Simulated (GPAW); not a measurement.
Records of electronic-structure calculations.

### Work function of honeycomb GeSe monolayer at several levels

The cell holds 2 atoms: 1 Se and 1 Ge. Its edges and angles: a = 3.667 Å, b = 3.667 Å, c = 19.447 Å, α = 90.0°, β = 90.0°, γ = 120.0°. Vacuum lies along c.

| Property | Result |
| --- | --- |
| method | GPAW, PAW setups; slab in vacuum (and 2 further levels or steps) |
| program | GPAW 26.7.0 |
| settings of one run | mode pw, cutoff 400 eV, PBE, k mesh (9, 9), fermi-dirac smearing, smearing width 0.05 eV, nbands 200, dipole on, probe 6.8 Å, vac 9 Å |
| cost | 10 runs, 3.1 min in all on 1 thread of Intel Xeon at 2.60GHz (Ice Lake), shared host (the runs of this entry) |
| notes | The levels nearest the Fermi level on the mesh lie 2.30 eV apart, so the slab is gapped there: the smearing puts the Fermi level inside the gap, and from either face the ionisation energy is the work function plus 1.1 eV. Both are Kohn-Sham levels on the mesh, and semilocal gaps are too small, so the affinity tends to come out too large and the ionisation energy too small. Work functions of a gapped slab move with the place of the Fermi level in the gap; over the runs without a planted fault the highest filled level on the mesh lies 5.46 (lcao) to 5.90 eV (vdW-DF2) under the upper vacuum level. The relaxation of atoms and cell ran in a fully periodic cell without the dipole layer, so the atoms of this polar layer felt a small spurious field. The layer’s cell and atoms come from the relaxation; spin-orbit coupling and temperature are left out. |
| work function, upper and lower face (Fermi level placed in the gap by the smearing) | 4.517 and 4.993 eV |
| ionisation energy from the upper face (highest filled level on the mesh) | 5.61 eV |
| electron affinity from the upper face (lowest empty Kohn-Sham level on the mesh) | 3.31 eV |
| dipole along the normal | 0.0313 e Å |

With plane waves and PBE the ionisation energy from the upper face is 5.61 eV and the Kohn-Sham electron affinity 3.31 eV. The two faces differ by 0.48 eV, the step that the slab's dipole makes (e p/(ε0 A) gives 0.49 eV), so the dipole layer is needed.

### honeycomb PAs monolayer: work function by functional and basis

The cell holds 2 atoms: 1 As and 1 P. Its edges and angles: a = 3.458 Å, b = 3.458 Å, c = 17.323 Å, α = 90.0°, β = 90.0°, γ = 120.0°. Vacuum lies along c.

```xyz
2
Lattice="3.4581 0.0000 0.0000 -1.7290 2.9948 0.0000 0.0000 0.0000 17.3232" Properties=species:S:1:pos:R:3
As    1.7290    0.9983    8.0000
P     0.0000    1.9965    9.3232
```

* method: GPAW, PAW setups; slab in vacuum (and 2 further levels or steps)
* program: GPAW 26.7.0
* settings of one run: mode pw, cutoff 400 eV, PBE, k mesh (9, 9), fermi-dirac smearing, smearing width 0.05 eV, nbands 160, dipole on, probe 5.8 Å, vac 8 Å
* cost: 10 runs, 2 min in all on 1 thread of Intel Xeon at 2.60GHz (Ice Lake), shared host (the runs of this entry)
* notes: The levels nearest the Fermi level on the mesh lie 1.84 eV apart, so the slab is gapped there: the smearing puts the Fermi level inside the gap, and from either face the ionisation energy is the work function plus 0.90 eV. Both are Kohn-Sham levels on the mesh, and semilocal gaps are too small, so the affinity tends to come out too large and the ionisation energy too small. Work functions of a gapped slab move with the place of the Fermi level in the gap; over the runs without a planted fault the highest filled level on the mesh lies 5.97 (revPBE) to 6.39 eV (vdW-DF2) under the upper vacuum level. The relaxation of atoms and cell ran in a fully periodic cell without the dipole layer, so the atoms of this polar layer felt a small spurious field. The layer’s cell and atoms come from the relaxation; spin-orbit coupling and temperature are left out.
* work function, upper and lower face (Fermi level placed in the gap by the smearing): 5.147 and 4.652 eV
* ionisation energy from the upper face (highest filled level on the mesh): 6.05 eV
* electron affinity from the upper face (lowest empty Kohn-Sham level on the mesh): 4.21 eV
* dipole along the normal: -0.0283 e Å

With plane waves and PBE the ionisation energy from the upper face is 6.05 eV and the Kohn-Sham electron affinity 4.21 eV. The two faces differ by 0.49 eV, the step that the slab's dipole makes (e p/(ε0 A) gives 0.49 eV), so the dipole layer is needed.

[Logs are printed without paths, hosts, clocks, repeated set-up lines and the standing remarks that a program may print on its own settings, such as how far it seeks lower states.]

[Hosts, paths, dates, database ids (printed as entryN), source tags and the programs' standing remarks are cut or masked in the printed files.]
